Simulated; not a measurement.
# Simulated STM of Al(110)-(2x1)-O added row

Wanted: filled- and empty-state images of Al(110)-(2x1)-O added row.

Calculated with an electronic-structure code; plane-wave DFT, PBE-D3(BJ), built-in PAW, in the first sound run; inputs show where later runs differ.

## Step 1: Set-up

The cell holds 10 atoms: 9 Al and 1 O. Its edges and angles: a = 4.050 Å, b = 5.728 Å, c = 22.828 Å, α = 90.0°, β = 90.0°, γ = 90.0°. Vacuum lies along c.

## Step 2: Relaxing the slab

The structure is relaxed first, because levels and dipoles at a surface follow the positions of the outer atoms.

Contents of input.yaml:

```yaml
crystal:
  lattice:
    - [4.05, 0.0, 0.0]
    - [0.0, 5.7275649276, 0.0]
    - [0.0, 0.0, 22.8275649276]
  atoms:
    - { symbol: Al, position: [0.0, 0.0, 0.3723568426] }
    - { symbol: Al, position: [0.0, 0.5, 0.3723568426] }
    - { symbol: Al, position: [0.5, 0.25, 0.4350832541] }
    - { symbol: Al, position: [0.5, 0.75, 0.4350832541] }
    - { symbol: Al, position: [0.0, 0.0, 0.4978096656] }
    - { symbol: Al, position: [0.0, 0.5, 0.4978096656] }
    - { symbol: Al, position: [0.5, 0.25, 0.5605360772] }
    - { symbol: Al, position: [0.5, 0.75, 0.5605360772] }
    - { symbol: Al, position: [0.0, 0.0, 0.6232624887] }
    - { symbol: O, position: [0.5, 0.0, 0.6276431574] }
kpoints:
  mp_grid: { grid: [7, 5, 1] }
hamiltonian:
  xc: pbe
  dispersion: d3bj
scf:
  occupations: { method: fermi_dirac, width: 0.1 }
  convergence: { dr2_threshold: 1.0e-08 }
efield:
  axis: 3
  dipole_correction: true
  ramp_position: 0.97
  ramp_width: 0.06
relax:
  f_tol: 0.015
  max_steps: 90
  constraints: [{ sites: [0, 1, 2, 3] }]
output:
  write_potential: true
  write_density: true
  volumetric_format: npy
```

Run with:

```sh
$ dft run input.yaml --threads 2 --pin off --max-ram 3072MiB --backend cpu --events-out ev --progress --plain --runs-dir out
```

Numbers of over 12 decimals in the logs are rounded to 6 here.

The program printed:

```text
Engine: dft, aarch64-unknown-linux-gnu
Pseudopotentials: kind: paw
Pseudopotential: Al, paw, valence charge 3, recommended cutoff 420 eV (normal), Al.paw
Pseudopotential: O, paw, valence charge 6, recommended cutoff 420 eV (normal), O.paw
Functional definition: PBE
  parameter kappa = 0.804
  parameter beta = 0.066725
  exchange = pbe_x(kappa = kappa, mu = beta*pi^2/3)
  correlation = pbe_c(beta = beta)
Crystal: 10 atoms, lattice volume = 529.523 Å³
Basis set: ecut = 420 eV, 10391 PW (Γ), exchange–correlation on 60×80×320 points (8 copies of the dense FFT grid, shifted against one another)
Bands: 27, of which v1, the nominal top of the filled ones, is band 17 counted from 1 (16 counted from 0)
Symmetry: 4 space group operations
Space group: Pmm2 (ITA 25), of the structure as read, at distance tolerance 8.1e-5 Å
k-points: 12 of 35
Non-local potential: Al, projectors of the file, l = 0: 2, l = 1: 2, l = 2: 1
Non-local potential: O, projectors of the file, l = 0: 2, l = 1: 2, l = 2: 1
PAW form: soft (Blöchl's): semilocal exchange-correlation on the pseudo side does not see the compensation charge
PAW one-centre angular grid: Al, 110 points (default); XC on 64 Gauss nodes
PAW one-centre angular grid: O, 110 points (default); XC on 64 Gauss nodes
Initial density: superposition of atomic densities (neutral atoms: chi_scale 0, normalization atom), corrected by the library's trained network
Initial wavefunctions: pseudopotential atomic-orbital guess
Functional: x = pbe(κ = 0.804, μ = 0.219515), c = pbe(β = 0.066725)
SCF iter   1: F=—  HF=-5404.351699 eV  |F-HF|=—  |Δ(HF+E_count)|=         —  Δρ=2.93e-3  dr2=3.41e-1  ethr=1.77e-3  p=-0.016 e·Å  D=-5.35e-3 V/Å  ΔV_dip=0.12 eV  dr2_dipole=1.06e-1  V_vac-E_F(+/−)=4.07/3.95 eV  ⟨swp⟩=9.2  Hψ=2183  notcnv=0
efield: sawtooth ramp at fractional position 0.9700 (set: `efield.ramp_position`, or a place that a band, a saddle search or an elastic batch's reference lends), width 0.0600; the density the first Hamiltonian is built on has a dipole p = -0.016 e·Å; the dipole correction subtracts the counter field D = -5.35e-3 V/Å, which shifts the + side's vacuum level by +0.12 eV against the − side's; the planar-averaged density in the ramp window peaks in size at 9.2e-6 e/Å³
preconditioner: auto → LDOS  [metal: Δε(μ)=0.111 eV  Ē_g=6.419 eV  σ=0.100 eV  W_gap=0.26  n_scr=40 (ndim 8)  ℏωp=9.0 eV  f_vac=0.561  D(μ)=4.13/eV (n_scr^D=14)  β→1.0]
SCF iter   2: F=—  HF=-5404.328917 eV  |F-HF|=—  |Δ(HF+E_count)|=   2.28e-2  Δρ=1.09e-3  dr2=3.19e-2  ethr=1.03e-3  p=0.050 e·Å  D=1.69e-2 V/Å  ΔV_dip=-0.39 eV  dr2_dipole=1.09e-2  V_vac-E_F(+/−)=3.57/3.96 eV  ⟨swp⟩=2.4  Hψ=491  notcnv=0
SCF iter   3: F=—  HF=-5404.327832 eV  |F-HF|=—  |Δ(HF+E_count)|=   1.09e-3  Δρ=3.40e-4  dr2=1.06e-3  ethr=9.66e-5  p=0.039 e·Å  D=1.33e-2 V/Å  ΔV_dip=-0.30 eV  dr2_dipole=1.11e-5  V_vac-E_F(+/−)=3.64/3.95 eV  ⟨swp⟩=1.8  Hψ=375  notcnv=0
SCF iter   4: F=—  HF=-5404.328013 eV  |F-HF|=—  |Δ(HF+E_count)|=   1.81e-4  Δρ=1.10e-4  dr2=1.78e-4  ethr=3.22e-6  p=0.041 e·Å  D=1.40e-2 V/Å  ΔV_dip=-0.32 eV  dr2_dipole=2.52e-5  V_vac-E_F(+/−)=3.62/3.94 eV  ⟨swp⟩=2.2  Hψ=550  notcnv=0
SCF iter   5: F=—  HF=-5404.328020 eV  |F-HF|=—  |Δ(HF+E_count)|=   7.43e-6  Δρ=4.91e-5  dr2=5.54e-5  ethr=5.40e-7  p=0.041 e·Å  D=1.39e-2 V/Å  ΔV_dip=-0.32 eV  dr2_dipole=1.37e-5  V_vac-E_F(+/−)=3.62/3.94 eV  ⟨swp⟩=2.1  Hψ=526  notcnv=0
SCF iter   6: F=—  HF=-5404.328193 eV  |F-HF|=—  |Δ(HF+E_count)|=   1.73e-4  Δρ=1.26e-5  dr2=2.18e-6  ethr=1.68e-7  p=0.040 e·Å  D=1.38e-2 V/Å  ΔV_dip=-0.32 eV  dr2_dipole=5.40e-7  V_vac-E_F(+/−)=3.62/3.93 eV  ⟨swp⟩=2.7  Hψ=527  notcnv=0
SCF iter   7: F=—  HF=-5404.328206 eV  |F-HF|=—  |Δ(HF+E_count)|=   1.31e-5  Δρ=2.86e-6  dr2=5.03e-8  ethr=6.61e-9  p=0.040 e·Å  D=1.38e-2 V/Å  ΔV_dip=-0.31 eV  dr2_dipole=4.39e-11  V_vac-E_F(+/−)=3.62/3.93 eV  ⟨swp⟩=2.3  Hψ=551  notcnv=0
SCF iter   8: F=-5404.328206 eV  HF=-5404.328206 eV  |F-HF|=1.22e-8  |Δ(HF+E_count)|=   1.50e-7  Δρ=5.98e-7  dr2=3.98e-9  ethr=3.03e-11  p=0.040 e·Å  D=1.38e-2 V/Å  ΔV_dip=-0.31 eV  dr2_dipole=7.00e-11  V_vac-E_F(+/−)=3.62/3.93 eV  ⟨swp⟩=10.0  Hψ=2209  notcnv=0
SCF 1 converged in 8 iterations: F = -5404.328206 eV  dr2 = 3.98e-9
  greatest PAW one-centre occupation: 0.878 electrons in one spin orbital (limit 2), on the O atom at site 9 (counted from 0), in its partial waves of l = 0
relax step   1: F+E_penalty+E_count = -5404.32820586 eV  Δ(F+E_penalty+E_count) = +0.000e0 eV  max|allowed force component| = 5.523e-1 eV/Å  Δτ_max = 0.0000 Å  (8 SCF iters, accepted)
Initial density: handed on by an earlier stage of this run
Initial wavefunctions: those handed on with the density
iter 1 solved again at ethr=8.26e-4 eV; its pass at ethr=3.10e-3 eV (dr2=2.73e-1 eV) is discarded
SCF iter   1: F=—  HF=-5404.528482 eV  |F-HF|=—  |Δ(HF+E_count)|=         —  Δρ=4.73e-3  dr2=2.78e-1  ethr=8.26e-4  p=0.040 e·Å  D=1.38e-2 V/Å  ΔV_dip=-0.31 eV  dr2_dipole=2.05e-2  V_vac-E_F(+/−)=3.64/3.96 eV  ⟨swp⟩=1.2  Hψ=1682  notcnv=0
efield: sawtooth ramp at fractional position 0.9700 (set: `efield.ramp_position`, or a place that a band, a saddle search or an elastic batch's reference lends), width 0.0600; the density the first Hamiltonian is built on has a dipole p = 0.040 e·Å; the dipole correction subtracts the counter field D = 1.38e-2 V/Å, which shifts the + side's vacuum level by -0.31 eV against the − side's; the planar-averaged density in the ramp window peaks in size at 5.1e-7 e/Å³
preconditioner: auto → LDOS  [metal: Δε(μ)=0.057 eV  Ē_g=6.517 eV  σ=0.100 eV  W_gap=0.14  n_scr=40 (ndim 8)  ℏωp=9.0 eV  f_vac=0.575  D(μ)=3.70/eV (n_scr^D=10)  β→1.0]
SCF iter   2: F=—  HF=-5404.490616 eV  |F-HF|=—  |Δ(HF+E_count)|=   3.79e-2  Δρ=2.45e-3  dr2=6.44e-2  ethr=8.26e-4  p=0.065 e·Å  D=2.21e-2 V/Å  ΔV_dip=-0.50 eV  dr2_dipole=3.39e-3  V_vac-E_F(+/−)=3.47/3.98 eV  ⟨swp⟩=2.8  Hψ=675  notcnv=0
SCF iter   3: F=—  HF=-5404.475478 eV  |F-HF|=—  |Δ(HF+E_count)|=   1.51e-2  Δρ=5.36e-4  dr2=2.99e-3  ethr=1.95e-4  p=0.047 e·Å  D=1.59e-2 V/Å  ΔV_dip=-0.36 eV  dr2_dipole=7.68e-5  V_vac-E_F(+/−)=3.61/3.97 eV  ⟨swp⟩=2.2  Hψ=642  notcnv=0
SCF iter   4: F=—  HF=-5404.475224 eV  |F-HF|=—  |Δ(HF+E_count)|=   2.54e-4  Δρ=1.07e-4  dr2=1.33e-4  ethr=9.07e-6  p=0.045 e·Å  D=1.55e-2 V/Å  ΔV_dip=-0.35 eV  dr2_dipole=3.52e-6  V_vac-E_F(+/−)=3.62/3.97 eV  ⟨swp⟩=2.2  Hψ=611  notcnv=0
[...]
[... from here on, the SCF cycles and remarks between the steps are left out ...]
relax step   4: F+E_penalty+E_count = -5404.53021373 eV  Δ(F+E_penalty+E_count) = -2.036e-2 eV  max|allowed force component| = 1.767e-1 eV/Å  Δτ_max = 0.0871 Å  (8 SCF iters, accepted)
relax step   5: F+E_penalty+E_count = -5404.53679024 eV  Δ(F+E_penalty+E_count) = -6.577e-3 eV  max|allowed force component| = 8.463e-2 eV/Å  Δτ_max = 0.0429 Å  (7 SCF iters, accepted)
relax step   6: F+E_penalty+E_count = -5404.54126445 eV  Δ(F+E_penalty+E_count) = -4.474e-3 eV  max|allowed force component| = 3.891e-2 eV/Å  Δτ_max = 0.0506 Å  (8 SCF iters, accepted)
relax step   7: F+E_penalty+E_count = -5404.54476317 eV  Δ(F+E_penalty+E_count) = -3.499e-3 eV  max|allowed force component| = 3.212e-2 eV/Å  Δτ_max = 0.0734 Å  (8 SCF iters, accepted)
relax step   8: F+E_penalty+E_count = -5404.53477411 eV  Δ(F+E_penalty+E_count) = +9.989e-3 eV  max|allowed force component| = 3.514e-1 eV/Å  Δτ_max = 0.1950 Å  (8 SCF iters, rejected (line search))
relax step   9: F+E_penalty+E_count = -5404.54730413 eV  Δ(F+E_penalty+E_count) = -2.541e-3 eV  max|allowed force component| = 3.713e-2 eV/Å  Δτ_max = 0.0975 Å  (8 SCF iters, accepted)
relax step  10: F+E_penalty+E_count = -5404.54755403 eV  Δ(F+E_penalty+E_count) = -2.499e-4 eV  max|allowed force component| = 1.868e-3 eV/Å  Δτ_max = 0.0175 Å  (6 SCF iters, accepted)
relax step  11: F+E_penalty+E_count = -5404.54713283 eV  Δ(F+E_penalty+E_count) = +4.212e-4 eV  max|allowed force component| = 4.003e-2 eV/Å  Δτ_max = 0.0355 Å  (6 SCF iters, rejected (line search))
SCF iter   1: F=—  HF=-5404.547933 eV  |F-HF|=—  |Δ(HF+E_count)|=         —  Δρ=3.55e-4  dr2=2.33e-3  ethr=7.01e-5  p=0.002 e·Å  D=6.15e-4 V/Å  ΔV_dip=-0.01 eV  dr2_dipole=5.07e-5  V_vac-E_F(+/−)=4.06/4.07 eV  ⟨swp⟩=2.0  Hψ=837  notcnv=0
efield: sawtooth ramp at fractional position 0.9700 (set: `efield.ramp_position`, or a place that a band, a saddle search or an elastic batch's reference lends), width 0.0600; the density the first Hamiltonian is built on has a dipole p = 0.002 e·Å; the dipole correction subtracts the counter field D = 6.15e-4 V/Å, which shifts the + side's vacuum level by -0.01 eV against the − side's; the planar-averaged density in the ramp window peaks in size at 8.0e-7 e/Å³
preconditioner: auto → LDOS  [metal: Δε(μ)=0.076 eV  Ē_g=6.603 eV  σ=0.100 eV  W_gap=0.18  n_scr=40 (ndim 8)  ℏωp=9.0 eV  f_vac=0.567  D(μ)=4.53/eV (n_scr^D=18)  β→1.0]
SCF iter   2: F=—  HF=-5404.547478 eV  |F-HF|=—  |Δ(HF+E_count)|=   4.55e-4  Δρ=2.03e-4  dr2=4.51e-4  ethr=7.05e-6  p=0.004 e·Å  D=1.35e-3 V/Å  ΔV_dip=-0.03 eV  dr2_dipole=1.83e-6  V_vac-E_F(+/−)=4.04/4.07 eV  ⟨swp⟩=2.1  Hψ=587  notcnv=0
SCF iter   3: F=—  HF=-5404.547457 eV  |F-HF|=—  |Δ(HF+E_count)|=   2.07e-5  Δρ=4.28e-5  dr2=3.14e-5  ethr=1.37e-6  p=0.003 e·Å  D=1.13e-3 V/Å  ΔV_dip=-0.03 eV  dr2_dipole=1.10e-6  V_vac-E_F(+/−)=4.04/4.07 eV  ⟨swp⟩=2.2  Hψ=508  notcnv=0
SCF iter   4: F=—  HF=-5404.547545 eV  |F-HF|=—  |Δ(HF+E_count)|=   8.81e-5  Δρ=1.29e-5  dr2=1.75e-6  ethr=9.52e-8  p=0.004 e·Å  D=1.23e-3 V/Å  ΔV_dip=-0.03 eV  dr2_dipole=1.37e-8  V_vac-E_F(+/−)=4.04/4.07 eV  ⟨swp⟩=2.2  Hψ=531  notcnv=0
SCF iter   5: F=—  HF=-5404.547556 eV  |F-HF|=—  |Δ(HF+E_count)|=   1.14e-5  Δρ=2.30e-6  dr2=7.89e-8  ethr=5.31e-9  p=0.004 e·Å  D=1.25e-3 V/Å  ΔV_dip=-0.03 eV  dr2_dipole=2.82e-8  V_vac-E_F(+/−)=4.04/4.07 eV  ⟨swp⟩=2.2  Hψ=526  notcnv=0
SCF iter   6: F=-5404.547557 eV  HF=-5404.547557 eV  |F-HF|=1.59e-8  |Δ(HF+E_count)|=   1.21e-7  Δρ=5.47e-7  dr2=2.39e-9  ethr=3.03e-11  p=0.004 e·Å  D=1.27e-3 V/Å  ΔV_dip=-0.03 eV  dr2_dipole=6.21e-11  V_vac-E_F(+/−)=4.04/4.07 eV  ⟨swp⟩=10.1  Hψ=2193  notcnv=0
SCF 12 converged in 6 iterations: F = -5404.547557 eV  dr2 = 2.39e-9
relax step  12: F+E_penalty+E_count = -5404.54755659 eV  Δ(F+E_penalty+E_count) = -2.568e-6 eV  max|allowed force component| = 6.311e-4 eV/Å  Δτ_max = 0.0026 Å  (6 SCF iters, accepted)
NSCF: frozen V_eff on 12 k-points
the band table was solved once a step of the walk had ended and its energy, with any forces and stress, was formed, with the checks that follow a solve (2238 applications of the Hamiltonian). They found nothing against the state; the energy, forces and stress were not computed again (output.eigenvalues in the input reference)
WARN: The output density's exchange-correlation potential varies sharply where the density is thin. Do not read a vacuum level from v_tot or v_xc, or from such a field of the output density. On a cell that repeats whose density bears no net charge and no dipole along the vacuum's axis use v_es (v_loc + v_h of the components); under efield.dipole_correction with no amplitude use v_es + v_field, which holds any externa [...]
SCF converged after 6 iterations
Free energy (F): -5404.547557 eV
Harris-Foulkes:  -5404.547557 eV  (|F-HF|=1.59e-8)
Internal energy: -5404.401917 eV  (E = F + TS)
E sigma→0 (E₀):  -5404.474737 eV
Entropy (-TS):   -0.145639 eV (-14.564 meV/atom)
Fermi energy:    -0.429367 eV
Dipole field:    D = 0.001275 V/Å  (p = 0.003730 e·Å, saw-weighted, corrected)
Work function:   Φ+ = 4.0386 eV   Φ− = 4.0677 eV
Levels:          The Fermi level and band energies are counted from a zero that moves with the ramp; work functions are not
--- Per-component energies (eV) ---
  E_band       = -193.808935
  E_kinetic    = 371.533441
  E_local      = -8183.991435  (includes V_loc(G=0)·N_el)
  E_nonlocal   = 142.488370
  E_hartree    = 3945.217116
  E_xc         = -424.983105
  E_vxc        = -346.038609  (∫ρ·V_xc dr)
  E_paw        = -4363.535579  (= ΣΔE_a)
  E_vpaw       = -68.230900  (= ΣTr[D̂ρ^β])
  E_aug_tail   = 0.002391  (compensation charges beyond the density's cutoff)
  E_efield     = 0.000002  (sawtooth field / dipole correction)
  E_vefield    = -0.004569  (∫n·V_field dr)
  E_ewald      = 3110.904341
  E_disp       = -2.037460  (pairwise vdW)
  E_smearing   = -0.145639  (= −TS)
  E_closure    = -0.000000  (closes the sum)
  Σ components = -5404.547557   (vs F -5404.547557, Δ=0.00e0)
--- Forces (eV/Å), atoms counted from 1 ---
  atom   1  Al     0.00000000     0.00000000     0.07145041
  atom   2  Al     0.00000000     0.00000000     0.38568145
  atom   3  Al     0.00000000     0.07087502    -0.22897622
  atom   4  Al     0.00000000    -0.07087502    -0.22897622
  atom   5  Al     0.00000000     0.00000000     0.00005824
  atom   6  Al     0.00000000     0.00000000     0.00063107
  atom   7  Al     0.00000000     0.00049495     0.00019545
  atom   8  Al     0.00000000    -0.00049495     0.00019545
  atom   9  Al     0.00000000     0.00000000     0.00009975
  atom  10  O      0.00000000     0.00000000    -0.00035277
  max |Σ_I F_I| component: 6.62e-6 eV/Å
--- Band table (eV; the first three rows and the last of 12) ---
  k-point 0: bands = [... 13 lower, -1.3281, -0.8735, -0.2207, -0.1922, 0.1239, 1.2798, 1.3560, 1.4696, ... 6 higher]
  k-point 1: bands = [... 13 lower, -1.4125, -0.9697, -0.2872, 0.0691, 0.1606, 0.6272, 0.8182, 1.5770, ... 6 higher]
  k-point 2: bands = [... 13 lower, -1.2267, -0.5964, -0.4856, 0.0886, 0.2280, 0.3651, 0.6424, 0.7914, ... 6 higher]
  k-point 11: bands = [... 13 lower, -1.7381, -1.4505, -0.6511, -0.4769, 0.2825, 0.3461, 0.7347, 1.4099, ... 6 higher]
--- Relaxed structure (12 steps of the walk, 10 accepted, 0 SCFs on fresh bases) ---
  F+E_penalty+E_count = -5404.54755659 eV   max|allowed force component| = 6.311e-4 eV/Å
  atoms:
    - { symbol: Al, position: [0.0, 0.0, 0.372357] }
    - { symbol: Al, position: [0.0, 0.5, 0.372357] }
    - { symbol: Al, position: [0.5, 0.25, 0.435083] }
    - { symbol: Al, position: [0.5, 0.75, 0.435083] }
    - { symbol: Al, position: [0.0, 0.0, 0.493310] }
    - { symbol: Al, position: [0.0, 0.5, 0.500050] }
    - { symbol: Al, position: [0.5, 0.266980, 0.555711] }
    - { symbol: Al, position: [0.5, 0.733020, 0.555711] }
    - { symbol: Al, position: [0.0, 0.0, 0.621121] }
    - { symbol: O, position: [0.5, 0.0, 0.605809] }
```

Run time: 2.8 min. Hardware: 2 threads of Arm Neoverse N1, shared host; peak memory 0.62 GiB.

This run has no spin polarisation although its electron count is odd.

The steps of the relaxation:

| step | energy less that of the first step (eV) | largest force component (eV/Å) |
| --- | --- | --- |
| 1 | 0.0000 | 0.5523 |
| 2 | -0.1471 | 0.4430 |
| 3 | -0.1817 | 0.3867 |
| 4 | -0.2020 | 0.1767 |
| 5 | -0.2086 | 0.0846 |
| 6 | -0.2131 | 0.0389 |
| 7 | -0.2166 | 0.0321 |
| 8 | -0.2066 | 0.3514 |
| 9 | -0.2191 | 0.0371 |
| 10 | -0.2193 | 0.0019 |
| 11 | -0.2189 | 0.0400 |
| 12 | -0.2194 | 0.0006 |

Relaxation steps 8, 11 were tried and not accepted.

Forces are held to the 4 operations that the run works with; a distortion that breaks them can't arise in this run.

The atoms that moved most (Å):

| atom | dx | dy | dz | length |
| --- | --- | --- | --- | --- |
| O10 | 0.000 | 0.000 | -0.498 | 0.498 |
| Al7 | 0.000 | 0.097 | -0.110 | 0.147 |
| Al8 | 0.000 | -0.097 | -0.110 | 0.147 |
| Al5 | 0.000 | 0.000 | -0.103 | 0.103 |
| Al6 | 0.000 | 0.000 | 0.051 | 0.051 |
| Al9 | 0.000 | 0.000 | -0.049 | 0.049 |

This step gave:

* energy at zero smearing: -5404.4747 eV
* work function, upper face: 4.039 eV
* work function, lower face: 4.068 eV
* dipole along the normal: 0.003730 e·Å
* step between the vacuum levels: -0.02910 eV

The relaxation took 12 steps and lowered the energy by 0.22 eV; the largest force on the free atoms ends at 6.3e-4 eV/Å.

The work function of the upper face is 4.04 eV.

[end of part 1 of 4]

[Logs are printed without paths, hosts, clocks, repeated set-up lines and the standing remarks that a program may print on its own settings, such as how far it seeks lower states.]

[Hosts, paths, dates, database ids (printed as entryN), source tags and the programs' standing remarks are cut or masked in the printed files.]
